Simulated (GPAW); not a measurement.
# Settings that the conductance of a Sc chain with one bond drawn out by 1.4 Å needs, part 2 of 3

How do the numerical settings move the conductance of a Sc chain with one bond drawn out by 1.4 Å?

GPAW 26.7.0; GPAW LCAO, PAW setups; Landauer transmission from Green's functions with principal layers (ASE), zero bias.

So far, conductance (G₀): step 2 (base settings) 1.12; step 3 (lead periods between scatterer and principal layer, 8 atoms …) 1.12; step 4 (lead periods between scatterer and principal layer, 10 atoms …) 1.13.

**8. Grid spacing: h = 0.3**

The real-space grid carries density and potential; a coarse one breaks translation symmetry along the lead and scatters electrons that should pass.

This step: GPAW LCAO, PAW setups; Landauer transmission from Green's functions with principal layers (ASE), zero bias (GPAW 26.7.0).

System of this step: Sc chain with one bond drawn out by 1.4 Å. The cell holds 12 atoms: 12 Sc. Its edges and angles: a = 9.000 Å, b = 9.000 Å, c = 35.000 Å, α = 90.0°, β = 90.0°, γ = 90.0°. Regions: left lead, 6 atoms (6 Sc); right lead, 6 atoms (6 Sc). Vacuum lies along a and b. The structure is stacked along c, and the current runs across the ab planes.

The input, run.py:

```python
import json
import numpy as np
from ase import Atoms
from ase.transport.calculators import TransportCalculator
from gpaw import GPAW, FermiDirac
from gpaw.lcao.tools import get_lcao_hamiltonian
from scipy.linalg import eigh

# The junction with lead layers at both ends, along the third cell vector
device = Atoms(
    ['Sc', 'Sc', 'Sc', 'Sc', 'Sc', 'Sc', 'Sc', 'Sc', 'Sc', 'Sc', 'Sc', 'Sc'],
    positions=[
        [4.50000, 4.50000, 1.40000],
        [4.50000, 4.50000, 4.20000],
        [4.50000, 4.50000, 7.00000],
        [4.50000, 4.50000, 9.80000],
        [4.50000, 4.50000, 12.60000],
        [4.50000, 4.50000, 15.40000],
        [4.50000, 4.50000, 19.60000],
        [4.50000, 4.50000, 22.40000],
        [4.50000, 4.50000, 25.20000],
        [4.50000, 4.50000, 28.00000],
        [4.50000, 4.50000, 30.80000],
        [4.50000, 4.50000, 33.60000]],
    cell=[[9.0, 0.0, 0.0], [0.0, 9.0, 0.0], [0.0, 0.0, 35.0]],
    pbc=True)

# One principal layer of the lead: the first 4 atoms of the device
lead = Atoms(
    ['Sc', 'Sc', 'Sc', 'Sc'],
    positions=[
        [4.50000, 4.50000, 1.40000],
        [4.50000, 4.50000, 4.20000],
        [4.50000, 4.50000, 7.00000],
        [4.50000, 4.50000, 9.80000]],
    cell=[[9.0, 0.0, 0.0], [0.0, 9.0, 0.0], [0.0, 0.0, 11.2]],
    pbc=True)

settings = dict(mode='lcao', basis='dzp', xc='LDA', h=0.3,
                occupations=FermiDirac(0.1), maxiter=250,
                mixer=dict(beta=0.1, nmaxold=8, weight=100.0),
                convergence=dict(density=0.0001))
energies = np.arange(-3, 3 + 1e-9, 0.075)
eta = 0.0001
n1, n2 = 1, 1
# k and -k transmit alike, so half of the mesh across the current serves
mesh = [(i, j) for i in range(n1) for j in range(n2) if (i, j) <= (-i % n1, -j % n2)]
weights = np.array([1 if (i, j) == (-i % n1, -j % n2) else 2 for i, j in mesh]) / (n1 * n2)


def ground_state(atoms, size, txt):
    atoms.calc = GPAW(kpts={'size': size, 'gamma': True}, symmetry={'tolerance': 1e-3}, txt=txt, **settings)
    atoms.get_potential_energy()
    return atoms.calc.get_fermi_level()


def blocks(atoms, fermi, points, nz, cells):
    """H - E_F S and S between cell 0 and the cells above it, at each point across the current."""
    kz = np.arange(nz) / nz
    calc = atoms.calc.fixed_density(kpts=[(*k, z) for k in points for z in kz], symmetry='off', txt=None)
    H, S = get_lcao_hamiltonian(calc)
    H = (H - fermi * S).reshape(len(H), len(points), nz, *S.shape[1:])
    S = S.reshape(H.shape[1:])
    phases = [np.exp(-2j * np.pi * kz * R) / nz for R in cells]
    return [(np.einsum('skzij,z->ksij', H, p), np.einsum('kzij,z->kij', S, p)) for p in phases]


def pair(a, b):
    return np.block([[a, b], [b.T.conj(), a]])


def count_channels(h, s, cells, nk=240):
    """Half the number of times that the lead's bands cross each energy, unfolded to its shortest repeat."""
    b = len(h) // cells
    bands = []
    for k in (np.arange(nk + 1) + 0.5) / nk:
        hk, sk = h[:b, :b].copy(), s[:b, :b].copy()
        for R in range(1, cells):
            phase, block = np.exp(2j * np.pi * k * R), slice(R * b, (R + 1) * b)
            hk += h[:b, block] * phase + (h[:b, block] * phase).T.conj()
            sk += s[:b, block] * phase + (s[:b, block] * phase).T.conj()
        bands.append(eigh(hk, sk, eigvals_only=True))
    below = np.array(bands)[:, :, None] < energies
    return (below[1:] != below[:-1]).sum((0, 1)) / 2


fermi_lead = ground_state(lead, (1, 1, 10), 'lead.txt')
fermi_device = ground_state(device, (1, 1, 3), 'device.txt')
T, channels, eigen, tail, misfit, shifts = [], [], [], 0.0, 0.0, []
for first in range(0, len(mesh), 771):
    points = [(i / n1, j / n2) for i, j in mesh[first:first + 771]]
    (H0k, S0k), (H1k, S1k), (H2k, _) = blocks(lead, fermi_lead, points, 5, range(3))
    [(Hk, Sk)] = blocks(device, fermi_device, points, 2, [0])
    tail = max(tail, abs(H2k).max())
    for H0, S0, H1, S1, H, S in zip(H0k, S0k, H1k, S1k, Hk, Sk):
        n = len(S0)
        # Shift the lead onto the potential of the device's first layer
        shift = ((H[:, 0, 0] - H0[:, 0, 0]) / S0[0, 0]).real.mean()
        shifts.append(shift)
        misfit = max(misfit, abs(H[:, :n, :n] - H0 - shift * S0).max())
        Tk, Ck, Ek = [], [], []
        for s in range(len(H)):
            t = s % len(H0)  # a lead without moments serves both spins
            h1, s1 = pair(H0[t] + shift * S0, H1[t] + shift * S1), pair(S0, S1)
            leads = dict(h1=h1, s1=s1, energies=energies, eta=eta, eta1=eta, eta2=eta)
            calc = TransportCalculator(h=H[s], s=S, eigenchannels=0, **leads)
            Tk.append(calc.get_transmission())
            Ck.append(count_channels(h1, s1, 8))
        T.append(Tk)
        channels.append(Ck)
        eigen.append(Ek)
T, channels = np.array(T), np.array(channels)
mean, open_channels = np.einsum('kse,k->se', T, weights), np.einsum('kse,k->se', channels, weights)

print(f'basis functions: device {len(S)}, principal layer {n}')
print(f'Fermi level: lead {fermi_lead:.4f} eV, device {fermi_device:.4f} eV; lead shifted by {np.mean(shifts):.4f} eV')
print(f'largest coupling past the next layer {tail:.2e} eV, largest misfit of the first layer {misfit:.3f} eV')
print('  E-E_F (eV)   ' + 'T (one spin)  channels')
for e, t, c in zip(energies, mean.T, open_channels.T):
    print(f'{e:10.3f}  ', *[f'{x:11.4e}' for x in t], *[f'{x:9.4f}' for x in c])

kT = 8.617333e-5 * 500
fine = np.linspace(energies[0], energies[-1], 4001)
both = np.exp(np.interp(fine, energies, np.log(np.maximum(mean.sum(0) * 2 / len(mean), 1e-30))))
fermi = lambda mu: 1 / (1 + np.exp(np.clip((fine - mu) / kT, -200, 200)))
slope = fermi(0) * (1 - fermi(0)) / kT
G = np.trapezoid(both * slope, fine) / 2
seebeck = -np.trapezoid(both * slope * fine, fine) / (2 * G * 500) * 1e6
print(f'conductance at 500 K: {G:.5g} G0 a cell; thermopower {seebeck:.4g} uV/K')
bias = [0.1, 0.2, 0.5, 1.0, 1.5, 2.0]
current = [38.74 * np.trapezoid(both * (fermi(V / 2) - fermi(-V / 2)), fine) for V in bias]
for V, I in zip(bias, current):
    print(f'current from the zero-bias T(E) at {V} V: {I:.5g} uA')
zero = abs(energies).argmin()
json.dump(dict(energies=energies.tolist(), T=mean.tolist(), channels=open_channels.tolist(), G=G, seebeck=seebeck,
               bias=bias, current=current, tail=tail, misfit=misfit, shift=np.mean(shifts), n_device=len(S), n_lead=n,
               fermi=[fermi_lead, fermi_device], energy=device.get_potential_energy(),
               moments=device.get_magnetic_moments().tolist(), mesh=mesh, weights=weights.tolist(),
               T_k=T[:, :, zero].tolist(), eigen=np.array(eigen[0]).tolist()), open('result.json', 'w'))
```

Run with:

```console
$ OMP_NUM_THREADS=1 OPENBLAS_NUM_THREADS=2 python run.py
```

The job ended after 1.9 min (2 threads of Intel Xeon Platinum 8259CL at 2.50GHz (Skylake/Cascade Lake), shared host; peak memory 0.55 GiB).

Numbers from this step:

```
conductance                                 : 1.124 G₀
largest misfit of the first principal layer : 0.02094 eV
shift that aligns the lead                  : 0.001396 eV
basis functions of the junction             : 348
transmission at the Fermi level (one spin)  : 1.151
```

One spin. The transmission, zone mean by energy, zero at the Fermi level:

energy (eV), transmission, zone mean and a bar:
```
  -3.0000       0.00 
  -2.7750       0.00 
  -2.4750       0.06 #
  -2.2500       0.24 ####
  -2.0250       0.45 ########
  -1.7250       0.67 ###########
  -1.5000       0.74 ############
  -1.2750       0.78 #############
  -0.9750       0.81 ##############
  -0.7500       0.82 ##############
  -0.5250       0.84 ##############
  -0.2250       0.88 ###############
   0.0000       1.15 ###################
   0.1500       1.24 #####################
   0.2250       1.21 ####################
   0.5250       1.12 ###################
   0.7500       1.04 ##################
   0.9750       1.02 #################
   1.2750       1.01 #################
   1.5000       1.00 #################
   1.7250       0.90 ###############
   1.8000       1.00 #################
   2.0250       0.24 ####
   2.2500       0.00 
   2.4750       0.00 
   2.7750       0.00 
   3.0000       1.79 ##############################
```

Not self-consistent under bias; the bias window is split evenly. The current through one cell, from the zero-bias transmission by bias:

```tsv
bias (V)	current through one cell, from the zero-bias transmission (μA)
0.100	8.69
0.200	17.3
0.500	42.3
1.000	81.5
1.500	119
2.000	154
```

The conductance equals that of the base run to 0.2 %.

**9. Grid spacing: h = 0.26**

Edit run.py of step 8 so:

```diff
@@ -38,3 +38,3 @@
 
-settings = dict(mode='lcao', basis='dzp', xc='LDA', h=0.3,
+settings = dict(mode='lcao', basis='dzp', xc='LDA', h=0.26,
                 occupations=FermiDirac(0.1), maxiter=250,
```

Elapsed: 3.2 min, on 2 threads; peak memory 0.82 GiB.

This step gave:

- conductance: 1.123 G₀
- largest misfit of the first principal layer: 0.02072 eV
- shift that aligns the lead: 0.001231 eV
- transmission at the Fermi level (one spin): 1.148

One spin. The transmission, zone mean by energy, zero at the Fermi level:

```tsv
energy (eV)	transmission, zone mean
-3.0000	5.7e-11
-2.7750	5.1e-11
-2.4750	0.0553
-2.2500	0.236
-2.0250	0.453
-1.7250	0.665
-1.5000	0.744
-1.2750	0.784
-0.9750	0.808
-0.7500	0.824
-0.5250	0.840
-0.2250	0.881
0.0000	1.15
0.1500	1.24
0.2250	1.21
0.5250	1.12
0.7500	1.04
0.9750	1.02
1.2750	1.01
1.5000	1.00
1.7250	0.889
1.8000	0.995
2.0250	0.246
2.2500	2.5e-4
2.4750	3.2e-11
2.7750	7.6e-11
3.0000	1.76
```

Not self-consistent under bias; the bias window is split evenly. The current through one cell, from the zero-bias transmission by bias:

```tsv
bias (V)	current through one cell, from the zero-bias transmission (μA)
0.100	8.68
0.200	17.3
0.500	42.3
1.000	81.6
1.500	119
2.000	155
```

The conductance equals that of the base run to 0.2 %.

**10. Grid spacing: h = 0.22**

Edit run.py of step 9 so:

```diff
@@ -38,3 +38,3 @@
 
-settings = dict(mode='lcao', basis='dzp', xc='LDA', h=0.26,
+settings = dict(mode='lcao', basis='dzp', xc='LDA', h=0.22,
                 occupations=FermiDirac(0.1), maxiter=250,
```

Wall time 4.1 min (2 threads); peak memory 1 GiB.

One spin. The transmission, zone mean by energy, zero at the Fermi level:

```tsv
energy (eV)	transmission, zone mean
-3.00	5.7e-11
-2.85	5.5e-11
-2.70	3.9e-11
-2.55	0.00645
-2.33	0.170
-2.17	0.306
-2.02	0.452
-1.88	0.576
-1.73	0.665
-1.57	0.723
-1.35	0.774
-1.20	0.792
-1.05	0.804
-0.90	0.813
-0.75	0.824
-0.60	0.835
-0.38	0.850
-0.23	0.882
-0.07	1.01
0.00	1.15
0.07	1.22
0.15	1.24
0.23	1.21
0.38	1.16
0.60	1.10
0.75	1.04
0.90	1.03
1.05	1.02
1.20	1.01
1.35	1.01
1.57	0.945
1.73	0.889
1.80	0.995
1.88	0.889
2.02	0.250
2.17	0.0163
2.33	0.00369
2.55	3.2e-11
2.70	3.4e-11
2.85	4.7e-6
3.00	1.75
```

The conductance equals that of the base run to 0.2 %.

**11. Varying the grid spacing**

Edit run.py of step 10 so:

```diff
@@ -38,3 +38,3 @@
 
-settings = dict(mode='lcao', basis='dzp', xc='LDA', h=0.22,
+settings = dict(mode='lcao', basis='dzp', xc='LDA', h=0.16,
                 occupations=FermiDirac(0.1), maxiter=250,
```

Run time: 9.5 min. Hardware: 2 threads; peak memory 2.4 GiB.

One spin. Table of transmission, zone mean by energy, zero at the Fermi level:

energy (eV), transmission, zone mean and a bar:
```
    -3.00       0.00 
    -2.85       0.00 
    -2.70       0.00 
    -2.55       0.01 
    -2.33       0.17 ###
    -2.17       0.31 #####
    -2.02       0.45 ########
    -1.88       0.58 ##########
    -1.73       0.66 ###########
    -1.57       0.72 ############
    -1.35       0.77 #############
    -1.20       0.79 ##############
    -1.05       0.80 ##############
    -0.90       0.81 ##############
    -0.75       0.82 ##############
    -0.60       0.83 ##############
    -0.38       0.85 ###############
    -0.23       0.88 ###############
    -0.07       1.01 #################
     0.00       1.15 ####################
     0.07       1.22 #####################
     0.15       1.24 #####################
     0.23       1.21 #####################
     0.38       1.16 ####################
     0.60       1.10 ###################
     0.75       1.04 ##################
     0.90       1.03 ##################
     1.05       1.02 ##################
     1.20       1.01 #################
     1.35       1.01 #################
     1.57       0.95 ################
     1.73       0.89 ###############
     1.80       0.99 #################
     1.88       0.89 ###############
     2.02       0.25 ####
     2.17       0.02 
     2.33       0.00 
     2.55       0.00 
     2.70       0.00 
     2.85       0.00 
     3.00       1.75 ##############################
```

The conductance equals that of the base run to 0.2 %.

**12. Grid spacing: h = 0.14**

Edit run.py of step 11 so:

```diff
@@ -38,3 +38,3 @@
 
-settings = dict(mode='lcao', basis='dzp', xc='LDA', h=0.16,
+settings = dict(mode='lcao', basis='dzp', xc='LDA', h=0.14,
                 occupations=FermiDirac(0.1), maxiter=250,
```

Run time: 11 min. Hardware: 2 threads; peak memory 3.5 GiB.

One spin. Table of transmission, zone mean by energy, zero at the Fermi level:

```tsv
energy (eV)	transmission, zone mean
-3.00	5.7e-11
-2.85	5.5e-11
-2.70	3.9e-11
-2.55	0.00588
-2.33	0.169
-2.17	0.305
-2.02	0.451
-1.88	0.576
-1.73	0.665
-1.57	0.724
-1.35	0.774
-1.20	0.792
-1.05	0.804
-0.90	0.814
-0.75	0.824
-0.60	0.835
-0.38	0.850
-0.23	0.883
-0.07	1.01
0.00	1.15
0.07	1.22
0.15	1.24
0.23	1.21
0.38	1.16
0.60	1.10
0.75	1.04
0.90	1.03
1.05	1.02
1.20	1.01
1.35	1.01
1.57	0.948
1.73	0.888
1.80	0.995
1.88	0.891
2.02	0.253
2.17	0.0167
2.33	0.00390
2.55	3.2e-11
2.70	3.4e-11
2.85	1.0e-5
3.00	1.75
```

The conductance equals that of the base run to 0.2 %.

**13. Convergence in the grid spacing**

This step: convergence of the conductance (GPAW 26.7.0).

The conductance stays at 1.12 G₀ for grid spacing from 0.14 to 0.3 Å.

**14. Varying the periods in a principal layer**

A principal layer must be long enough that orbitals couple only to the neighbouring layers.

This step: GPAW LCAO, PAW setups; Landauer transmission from Green's functions with principal layers (ASE), zero bias (GPAW 26.7.0).

Edit run.py of step 12 so:

```diff
@@ -27,14 +27,12 @@
 
-# One principal layer of the lead: the first 4 atoms of the device
+# One principal layer of the lead: the first 2 atoms of the device
 lead = Atoms(
-    ['Sc', 'Sc', 'Sc', 'Sc'],
+    ['Sc', 'Sc'],
     positions=[
         [4.50000, 4.50000, 1.40000],
-        [4.50000, 4.50000, 4.20000],
-        [4.50000, 4.50000, 7.00000],
-        [4.50000, 4.50000, 9.80000]],
-    cell=[[9.0, 0.0, 0.0], [0.0, 9.0, 0.0], [0.0, 0.0, 11.2]],
+        [4.50000, 4.50000, 4.20000]],
+    cell=[[9.0, 0.0, 0.0], [0.0, 9.0, 0.0], [0.0, 0.0, 5.6]],
     pbc=True)
 
-settings = dict(mode='lcao', basis='dzp', xc='LDA', h=0.14,
+settings = dict(mode='lcao', basis='dzp', xc='LDA', h=0.2,
                 occupations=FermiDirac(0.1), maxiter=250,
@@ -86,3 +84,3 @@
 
-fermi_lead = ground_state(lead, (1, 1, 10), 'lead.txt')
+fermi_lead = ground_state(lead, (1, 1, 20), 'lead.txt')
 fermi_device = ground_state(device, (1, 1, 3), 'device.txt')
@@ -107,3 +105,3 @@
             Tk.append(calc.get_transmission())
-            Ck.append(count_channels(h1, s1, 8))
+            Ck.append(count_channels(h1, s1, 4))
         T.append(Tk)
```

The job ended after 3.6 min (2 threads; peak memory 1.2 GiB).

This step gave:

- conductance: 1.038 G₀
- largest coupling past the next principal layer: 0.2753 eV
- largest misfit of the first principal layer: 0.006791 eV
- shift that aligns the lead: 7.29e-4 eV
- basis functions of a principal layer: 58
- transmission at the Fermi level (one spin): 1.027

One spin. Table of transmission, zone mean by energy, zero at the Fermi level:

```tsv
energy (eV)	transmission, zone mean
-3.00	2.1e-11
-2.77	1.1e-11
-2.55	0.0130
-2.40	0.0851
-2.17	0.290
-1.95	0.546
-1.73	0.668
-1.57	0.688
-1.35	0.814
-1.20	0.926
-1.12	0.918
-0.90	1.9e-6
-0.75	0.983
-0.53	0.807
-0.30	0.783
-0.07	0.965
0.00	1.03
0.07	1.14
0.15	1.22
0.30	0.0540
0.38	1.15
0.53	1.12
0.75	1.03
0.90	1.01
1.12	0.954
1.35	1.01
1.57	0.954
1.73	0.884
1.80	0.994
1.95	0.550
2.17	0.0182
2.40	0.00287
2.55	5.1e-12
2.77	1.0e-10
3.00	1.54
```

Not self-consistent under bias; the bias window is split evenly. The current through one cell, from the zero-bias transmission by bias:

```tsv
bias (V)	current through one cell, from the zero-bias transmission (μA)
0.100	8.04
0.200	16.0
0.500	37.5
1.000	68.4
1.500	104
2.000	128
```

The conductance, 1.04 G₀, lies 7.5 % below that of the base run. Couplings past the next layer reach 0.28 eV, too large to drop without error; the matrix elements of the cell's first layer differ from the bulk lead's by up to 0.0068 eV. That layer keeps its own values in the calculation, and only beyond it is the lead taken as perfect.

**15. Varying the periods in a principal layer**

Edit run.py of step 14 so:

```diff
@@ -27,9 +27,10 @@
 
-# One principal layer of the lead: the first 2 atoms of the device
+# One principal layer of the lead: the first 3 atoms of the device
 lead = Atoms(
-    ['Sc', 'Sc'],
+    ['Sc', 'Sc', 'Sc'],
     positions=[
         [4.50000, 4.50000, 1.40000],
-        [4.50000, 4.50000, 4.20000]],
-    cell=[[9.0, 0.0, 0.0], [0.0, 9.0, 0.0], [0.0, 0.0, 5.6]],
+        [4.50000, 4.50000, 4.20000],
+        [4.50000, 4.50000, 7.00000]],
+    cell=[[9.0, 0.0, 0.0], [0.0, 9.0, 0.0], [0.0, 0.0, 8.4]],
     pbc=True)
@@ -84,3 +85,3 @@
 
-fermi_lead = ground_state(lead, (1, 1, 20), 'lead.txt')
+fermi_lead = ground_state(lead, (1, 1, 14), 'lead.txt')
 fermi_device = ground_state(device, (1, 1, 3), 'device.txt')
@@ -105,3 +106,3 @@
             Tk.append(calc.get_transmission())
-            Ck.append(count_channels(h1, s1, 4))
+            Ck.append(count_channels(h1, s1, 6))
         T.append(Tk)
```

Wall time 4 min (2 threads); peak memory 1.2 GiB.

Numbers from this step:

| Quantity | Value |
| --- | --- |
| conductance | 1.122 G₀ |
| largest coupling past the next principal layer | 9.22e-4 eV |
| largest misfit of the first principal layer | 0.009297 eV |
| shift that aligns the lead | 7.58e-4 eV |
| basis functions of a principal layer | 87 |
| transmission at the Fermi level (one spin) | 1.142 |

One spin. Transmission, zone mean against energy, zero at the Fermi level:

```tsv
energy (eV)	transmission, zone mean
-3.0000	4.1e-11
-2.7750	3.6e-11
-2.4750	0.0524
-2.2500	0.235
-2.0250	0.453
-1.7250	0.665
-1.5000	0.745
-1.2750	0.785
-0.9750	0.809
-0.7500	0.824
-0.5250	0.840
-0.2250	0.882
0.0000	1.14
0.1500	1.24
0.2250	1.22
0.5250	1.13
0.7500	1.04
0.9750	1.02
1.2750	1.01
1.5000	1.00
1.7250	0.889
1.8000	0.995
2.0250	0.252
2.2500	1.7e-4
2.4750	7.8e-11
2.7750	1.4e-10
3.0000	1.75
```

Not self-consistent under bias; the bias window is split evenly. The current through one cell, from the zero-bias transmission by bias:

```tsv
bias (V)	current through one cell, from the zero-bias transmission (μA)
0.100	8.68
0.200	17.3
0.500	42.3
1.000	81.6
1.500	119
2.000	155
```

The conductance equals that of the base run to 0.2 %. Couplings past the next layer reach 9.2e-4 eV, small enough to drop; the matrix elements of the cell's first layer differ from the bulk lead's by up to 0.0093 eV. That layer keeps its own values in the calculation, and only beyond it is the lead taken as perfect.

[end of part 2 of 3]

[Logs are printed without paths, hosts, clocks, repeated set-up lines and the standing remarks that a program may print on its own settings, such as how far it seeks lower states.]

[Hosts, paths, dates, database ids (printed as entryN), source tags and the programs' standing remarks are cut or masked in the printed files.]
